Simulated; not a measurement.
# Electron–phonon scattering in TaAs (I4_1md)

How good a conductor is TaAs (I4_1md) when only phonons scatter, and how much computing does the answer need?

Main program and level: unnamed code; DFT PBE, scalar-relativistic, plane waves, PAW; PAW set soft_1.

This is a report of a sequence of runs, with most program output left out.

## Step 1: Set-up

Symmetry: I4_1md, No. 109, tetragonal system. The conventional cell has a = 3.444 Å, b = 3.444 Å, c = 11.736 Å, α = 90.00°, β = 90.00°, γ = 90.00°. Nearest to Ta lie 6 As at 2.61 to 2.62 Å. As has 6 Ta at 2.61 to 2.62 Å nearest. Farther neighbours are not listed.

## Step 2: Relaxation

Lattice constant and positions set the bands and the force constants, so the cell is relaxed first.

input.yaml

```yaml
crystal:
  lattice:
    - [-1.7218133622, 1.7218133622, 5.8679415361]
    - [1.7218133622, -1.7218133622, 5.8679415361]
    - [1.7218133622, 1.7218133622, -5.8679415361]
  atoms:
    - { symbol: Ta, position: [0.4999673, 0.9999673, 0.5] }
    - { symbol: Ta, position: [0.7499673, 0.7499673, 0.0] }
    - { symbol: As, position: [0.08263212, 0.58263212, 0.5] }
    - { symbol: As, position: [0.33263212, 0.33263212, 0.0] }
kpoints:
  mp_grid: { grid: [12, 12, 12] }
hamiltonian:
  xc: pbe
  pseudopotentials: { kind: paw, paw: { folder: soft_1 } }
scf:
  occupations: { method: gaussian, width: 0.1 }
output:
  forces: true
  stress: true
  eigenvalues: true
  write_density: true
  write_potential: true
  elf: true
  volumetric_format: npy
relax:
  adjacent_minimum: "off"
  f_tol: 0.005
  max_steps: 80
  cell: { stress_tol: 0.05 }
```

Command:

```bash
> dft run input.yaml --threads 4 --pin off --max-ram 12288MiB --backend cpu --events-out ev --progress --plain --runs-dir out
```

Elapsed: 39 s, on 4 threads of Intel Xeon Platinum 8488C (Sapphire Rapids), shared host; peak memory 0.68 GiB.

The steps of the relaxation:

| step | energy less that of the first step (eV) | largest force component (eV/Å) | pressure (GPa) | volume (Å³) |
| --- | --- | --- | --- | --- |
| 1 | 0.0000 | 0.0240 | 2.17 | 69.59 |
| 2 | 0.0019 | 0.0313 | -2.34 | 71.31 |
| 3 | -0.0059 | 0.0023 | -0.04 | 70.40 |
| 4 | -0.0059 | 0.0032 | 0.01 | 70.38 |
| 5* | -0.0061 | 0.0032 | 0.01 | 70.38 |

Relaxation steps marked * repeat the geometry before them on a plane-wave basis chosen anew for their cell, so energy and pressure can jump there. Relaxation step 2 was tried and not accepted.

Forces are held to the 8 operations that the run works with; a distortion that breaks them can't arise in this run.

| conventional cell, symmetrised | before | after | change |
| --- | --- | --- | --- |
| a (Å) | 3.444 | 3.462 | +0.5 % |
| b (Å) | 3.444 | 3.462 | +0.5 % |
| c (Å) | 11.736 | 11.742 | +0.0 % |
| volume (Å³/atom) | 17.40 | 17.60 | +1.1 % |

The relaxed structure:

```cif
data_structure
_symmetry_space_group_name_H-M 'P 1'
_symmetry_Int_Tables_number 1
_cell_length_a 6.3609
_cell_length_b 6.3609
_cell_length_c 6.3609
_cell_angle_alpha 148.414
_cell_angle_beta 148.414
_cell_angle_gamma 45.275
_cell_volume 70.38
loop_
_atom_site_label
_atom_site_type_symbol
_atom_site_fract_x
_atom_site_fract_y
_atom_site_fract_z
_atom_site_occupancy
Ta1 Ta 0.50015 0.00015 0.50000 1
Ta2 Ta 0.75015 0.75015 0.00000 1
As3 As 0.08245 0.58245 0.50000 1
As4 As 0.33245 0.33245 0.00000 1
```

This step gave:

```
pressure          : 0.007351 GPa
volume per atom   : 17.60 Å³/atom
metallic on mesh  : yes
gap on the k-mesh : 0 eV
```

Valence density in the ac plane of the conventional cell at fractional y = 0.500, with atoms of Ta and As within 0.2 Å of it. It is the smooth field of the valence electrons, not physical close to the nuclei.

Ten steps, logarithmic in the rise over the least value, from '_' (0 e/Å³) to '@' (30 e/Å³), each cell a mean:
```
____..::==++++++++++--..____
______....::------::..______
____________......__________
......__________________....
++==--::..__________..::====
++++++--..________..::==++++
++++++--....______..::==++++
----::................::----
........::--==++==::::......
____..::--**@@@@%%++::....__
____....--**%%@@##==::....__
______....::::::::......____
____________________________
......__________________....
====::..____________....--==
@@%%++::..________....--**@@
@@##==::....______....--**%%
--::::....________......::::
____________________________
____________________________
____________________________
__________..........________
______..::====++==--::..____
____..::==++++++++++--..____
```
Columns run along a (3.5 Å), rows up along c (11.7 Å), edges of the conventional cell, whose origin can differ from the input's. Atoms in or near the plane, at fractional coordinates: Ta at (0.00, 0.75), Ta at (0.50, 0.00), As at (0.00, 0.33), As at (0.50, 0.58).

ELF in the ac plane of the conventional cell at fractional y = 0.500, with atoms of Ta and As within 0.2 Å of it. It is the smooth field of the valence electrons, not physical close to the nuclei.

Ten even steps from '0' (0.07) to '9' (0.71), each cell a mean:
```
53137976896224
76433566643356
66653211224566
33222222222233
88621122211478
37962123213895
68952356423797
65435789864346
12478866788632
24787310158853
24787421268853
34577766777653
65443444433445
98742000013578
66775200136776
01577521367731
13689743589852
67898654578886
44455555555544
00013567642100
00013566542100
11111233321111
32114788863123
43138953797223
```
Columns run along a (3.5 Å), rows up along c (11.7 Å), edges of the conventional cell, whose origin can differ from the input's. Atoms in or near the plane, at fractional coordinates: Ta at (0.00, 0.75), Ta at (0.50, 0.00), As at (0.00, 0.33), As at (0.50, 0.58).

Electrostatic potential energy in the ac plane of the conventional cell at fractional y = 0.500, with atoms of Ta and As within 0.2 Å of it. With pseudopotentials it is smooth inside the atoms' cores, unlike the true potential.

Ten even steps from '0' (-42 eV) to '9' (20 eV), each cell a mean:
```
99864100025799
99987654568899
99999888899999
78899999999888
23578999987642
00147899986300
00257899986410
45678888888765
88887677767888
99876899986899
99976899976899
99998766678999
99999999999999
88999999999988
77679999998767
99868999997689
99768999997689
77789999999877
99999999999999
99999999999999
99999999999999
99998887889999
99886422357899
99863000014789
```
Columns run along a (3.5 Å; values clipped at the 3rd and 97th percentile), rows up along c (11.7 Å), edges of the conventional cell, whose origin can differ from the input's. Atoms in or near the plane, at fractional coordinates: Ta at (0.00, 0.75), Ta at (0.50, 0.00), As at (0.00, 0.33), As at (0.50, 0.58).

The largest force is now 0.0032 eV/Å and the largest stress component 0.026 GPa.

## Step 3: Relaxing tightly for phonons

Phonons are second derivatives about the minimum, so the remaining forces must be small: the thresholds are tightened.

input.yaml

```yaml
crystal:
  lattice:
    - [-1.7311941728, 1.7311941728, 5.870848455]
    - [1.7311941728, -1.7311941728, 5.870848455]
    - [1.7311941728, 1.7311941728, -5.870848455]
  atoms:
    - { symbol: Ta, position: [0.5001468438, 1.0001468438, 0.5] }
    - { symbol: Ta, position: [0.7501468438, 0.7501468438, 0.0] }
    - { symbol: As, position: [0.0824525762, 0.5824525762, 0.5] }
    - { symbol: As, position: [0.3324525762, 0.3324525762, 0.0] }
kpoints:
  mp_grid: { grid: [12, 12, 12] }
hamiltonian:
  xc: pbe
  pseudopotentials: { kind: paw, paw: { folder: soft_1 } }
scf:
  occupations: { method: methfessel_paxton, width: 0.2 }
output:
  forces: true
  stress: true
  eigenvalues: true
relax:
  adjacent_minimum: "off"
  f_tol: 0.001
  max_steps: 60
  cell: { stress_tol: 0.01 }
```

Elapsed: 24 s, on 4 threads; peak memory 0.63 GiB.

Little changed from the start: no atom moved by 0.005 Å and no cell edge by 0.1 %.

Numbers from this step:

```
pressure : -7.00e-4 GPa
```

The largest force is now 6.4e-5 eV/Å and the largest stress component 0.0016 GPa, small enough for phonons.

## Step 4: Lattice stability: q 2×2×2, k 6×6×6

Before any scattering is computed, the phonons show whether the structure is a minimum.

input.yaml

```yaml
crystal:
  lattice:
    - [-1.7312261078, 1.7312261078, 5.8706390843]
    - [1.7312261078, -1.7312261078, 5.8706390843]
    - [1.7312261078, 1.7312261078, -5.8706390843]
  atoms:
    - { symbol: Ta, position: [0.5001605759, 1.0001605759, 0.5] }
    - { symbol: Ta, position: [0.7501605759, 0.7501605759, 0.0] }
    - { symbol: As, position: [0.0824388441, 0.5824388441, 0.5] }
    - { symbol: As, position: [0.3324388441, 0.3324388441, 0.0] }
kpoints:
  mp_grid: { grid: [6, 6, 6] }
hamiltonian:
  xc: pbe
  pseudopotentials: { kind: paw, paw: { folder: soft_1 } }
scf:
  occupations: { method: methfessel_paxton, width: 0.2 }
output:
  eigenvalues: true
phonons:
  method: dfpt
  qmesh: [2, 2, 2]
  temperatures: { t_max: 1000, t_step: 50 }
  qpath:
    path:
      - [[0.0, 0.0, 0.0], [0.0, 0.0, 0.5], [0.25, 0.25, 0.25], [0.0, 0.5, 0.0], [0.0, 0.0, 0.0], [0.5, 0.5, -0.5], [0.27174087, 0.72825913, -0.27174087]]
      - [[-0.27174087, 0.27174087, 0.27174087], [0.0, 0.0, 0.0]]
      - [[0.0, 0.0, 0.5], [-0.04348173, 0.04348173, 0.5]]
      - [[0.5, 0.5, -0.04348173], [0.5, 0.5, -0.5]]
    npoints: 10
```

Elapsed: 3.4 min, on 4 threads; peak memory 1.2 GiB; 13 min of CPU time.

Numbers from this step:

```
gap by band count                                                              : 0.1064 eV
metallic on mesh                                                               : no
gap on the k-mesh                                                              : 0.1064 eV
direct gap on mesh                                                             : 0.1797 eV
VBM k                                                                          : 0.1667, -0.5, -0.5
CBM k                                                                          : 0.1667, -0.3333, 0.3333
zero point energy                                                              : 0.1325 eV/cell
share of imaginary modes in the plain interpolation between solved wavevectors : 0
highest frequency, solved or plainly interpolated                              : 273.8 cm⁻¹
Debye temperature (second moment)                                              : 352 K
```

Solved on the 2×2×2 mesh alone; all other wavevectors are interpolated. Phonon branches along the path, in cm⁻¹:

| point | branch 1 | branch 2 | branch 3 | branch 4 | branch 9 | branch 10 | branch 11 | branch 12 |
| --- | --- | --- | --- | --- | --- | --- | --- | --- |
| Γ | 0 | 0 | 0 | 119 | 240 | 240 | 244 | 250 |
| halfway | 85 | 86 | 129 | 132 | 228 | 244 | 253 | 268 |
| X | 96 | 96 | 111 | 111 | 245 | 245 | 269 | 269 |
| halfway | 96 | 96 | 112 | 112 | 245 | 245 | 269 | 269 |
| P | 96 | 96 | 113 | 113 | 245 | 245 | 269 | 269 |
| halfway | 102 | 113 | 120 | 123 | 235 | 241 | 256 | 272 |
| N | 97 | 120 | 122 | 146 | 232 | 243 | 249 | 270 |
| halfway | 69 | 91 | 108 | 117 | 235 | 241 | 252 | 258 |
| Γ | 0 | 0 | 0 | 119 | 240 | 240 | 244 | 250 |
| halfway | 38 | 38 | 60 | 114 | 242 | 243 | 243 | 247 |
| M | 59 | 59 | 106 | 106 | 243 | 243 | 246 | 246 |
| halfway | 79 | 86 | 100 | 127 | 234 | 246 | 247 | 257 |
| S | 96 | 105 | 136 | 146 | 233 | 243 | 248 | 269 |
| jump to S0 | 96 | 105 | 136 | 146 | 233 | 243 | 248 | 269 |
| halfway | 75 | 96 | 111 | 120 | 235 | 240 | 253 | 260 |
| Γ | 0 | 0 | 0 | 119 | 240 | 240 | 244 | 250 |
| jump to X | 96 | 96 | 111 | 111 | 245 | 245 | 269 | 269 |
| halfway | 97 | 97 | 112 | 112 | 244 | 244 | 269 | 269 |
| R | 97 | 97 | 113 | 113 | 244 | 244 | 269 | 269 |
| jump to G | 97 | 97 | 113 | 113 | 244 | 244 | 269 | 269 |
| halfway | 97 | 97 | 109 | 109 | 238 | 238 | 257 | 257 |
| M | 59 | 59 | 106 | 106 | 243 | 243 | 246 | 246 |

Lowest modes at the softest wavevector of the mesh. Modes at q = (0.500, 0.500, 0.500), with each element's share of the kinetic energy:

| mode | frequency (cm⁻¹) | Ta % | As % |
| --- | --- | --- | --- |
| 1 | 59.0 | 73 | 27 |
| 2 | 59.0 | 73 | 27 |
| 3 | 105.7 | 73 | 27 |
| 4 | 105.7 | 73 | 27 |
| 5 | 111.7 | 83 | 17 |
| 6 | 111.7 | 83 | 17 |

Displacements in mode 2 (59.0 cm⁻¹), the largest set to 1, in the home cell (x, y, z of the real part, then of the imaginary part):
```
Ta1  0.19 -0.87  0.00 -0.09 -0.02  0.00
Ta2 -0.17 -1.00  0.00  0.08 -0.02  0.00
As3 -0.16  0.92  0.00  0.08  0.02  0.00
As4  0.18  0.83  0.00 -0.08  0.01  0.00
```

Displacements in mode 4 (105.7 cm⁻¹), the largest set to 1, in the home cell:
```
Ta1  0.00  0.96  0.00
Ta2  0.00 -0.68  0.00
As3  0.00 -0.50  0.00
As4  0.00  1.00  0.00
```

Among the solved wavevectors the lowest mode, translations apart, is 59 cm⁻¹, so these are real on this k mesh.

## Step 5: Resistivity: q 2×2×2, k 6×6×6, scattering 12×12×12

A first run on coarse meshes.

input.yaml: that of step 4 with these lines changed.

```diff
@@ -30 +30,6 @@
     npoints: 10
+  electrical_resistivity:
+    mesh: [12, 12, 12]
+    temperatures: [20.0, 50.0, 77.0, 100.0, 150.0, 200.0, 300.0, 400.0, 600.0, 800.0]
+  superconductivity: { mesh: [12, 12, 12], eliashberg_equations: false }
+  electron_occupations: "off"
```

Wall time 4.7 min (4 threads); peak memory 1.2 GiB.

Numbers from this step:

```yaml
resistivity_at_300_k: 37.71 μΩ cm, mean of the axes
coupling_constant_lambda: 0.04268
density_of_states_at_the_fermi_level: 0.1556 states/eV a spin and cell
log_mean_phonon_energy_omega_log: 17.58 meV
transport_coupling_constant_lambda_tr: 0.0521, 0.0521, 0.0509 (xx, yy, zz)
drude_plasma_energy: 1.106, 1.106, 1.424 eV (xx, yy, zz)
resistivity_times_mean_free_path: 160.6, 160.6, 90.19 × 10⁻¹⁶ Ω m² (xx, yy, zz)
second_moment_phonon_energy_omega: 21.55 meV
```

Table of Eliashberg function α²F by phonon energy; read off at these points:

| phonon energy (meV) | α²F | α²F tr |
| --- | --- | --- |
| 0.1 | 0 | 0 |
| 0.9 | 0 | 0 |
| 2.0 | 1.0e-4 | 2.0e-4 |
| 2.8 | 4.0e-4 | 6.0e-4 |
| 3.8 | 7.0e-4 | 7.0e-4 |
| 4.6 | 9.0e-4 | 9.0e-4 |
| 5.7 | 0.0016 | 0.0015 |
| 6.5 | 0.0026 | 0.0022 |
| 7.3 | 0.0037 | 0.0028 |
| 8.3 | 0.0029 | 0.0024 |
| 9.1 | 0.0029 | 0.0022 |
| 10.2 | 0.004 | 0.0029 |
| 11.0 | 0.0052 | 0.0044 |
| 12.1 | 0.0155 | 0.0178 |
| 12.8 | 0.0088 | 0.0093 |
| 13.6 | 0.0163 | 0.0181 |
| 14.7 | 0.0273 | 0.0357 |
| 15.5 | 0.0182 | 0.0271 |
| 16.6 | 0.0261 | 0.0256 |
| 17.1 | 0.0479 | 0.051 |
| 17.3 | 0.031 | 0.0384 |
| 17.9 | 0.0325 | 0.0358 |
| 18.4 | 0.0266 | 0.034 |
| 19.2 | 0.0191 | 0.0664 |
| 20.3 | 0 | 0 |
| 21.1 | 0 | 0 |
| 21.9 | 0 | 0 |
| 22.9 | 0 | 0 |
| 23.7 | 0.0027 | 0.0019 |
| 24.8 | 0.0017 | 0.0026 |
| 25.6 | 0.0062 | 0.0094 |
| 26.6 | 0.0137 | 0.0159 |
| 27.4 | 0.0219 | 0.0234 |
| 28.2 | 0.0242 | 0.0254 |
| 29.0 | 0.038 | 0.0533 |
| 29.3 | 0.0304 | 0.0437 |
| 29.8 | 0.135 | 0.190 |
| 30.1 | 0.113 | 0.136 |
| 31.1 | 0.0121 | 0.0144 |
| 31.7 | 0.0302 | 0.055 |
| 31.9 | 0.0213 | 0.0338 |
| 33.0 | 0.0098 | 0.0096 |
| 33.8 | 0.0291 | 0.0313 |

By its own test the run is not converged in the mesh. λ = 0.0427 and 37.7 μΩ cm at 300 K. The run's own test puts 6 % between its two finest meshes on the component of the resistivity at 300 K that moves most, so it is not converged. By the run's own test λ moves by 94 % between its two finest scattering meshes.

(Continued in part 2 of 2.)

[Logs are printed without paths, hosts, clocks, repeated set-up lines and the standing remarks that a program may print on its own settings, such as how far it seeks lower states.]

[Hosts, paths, dates, database ids (printed as entryN), source tags and the programs' standing remarks are cut or masked in the printed files.]
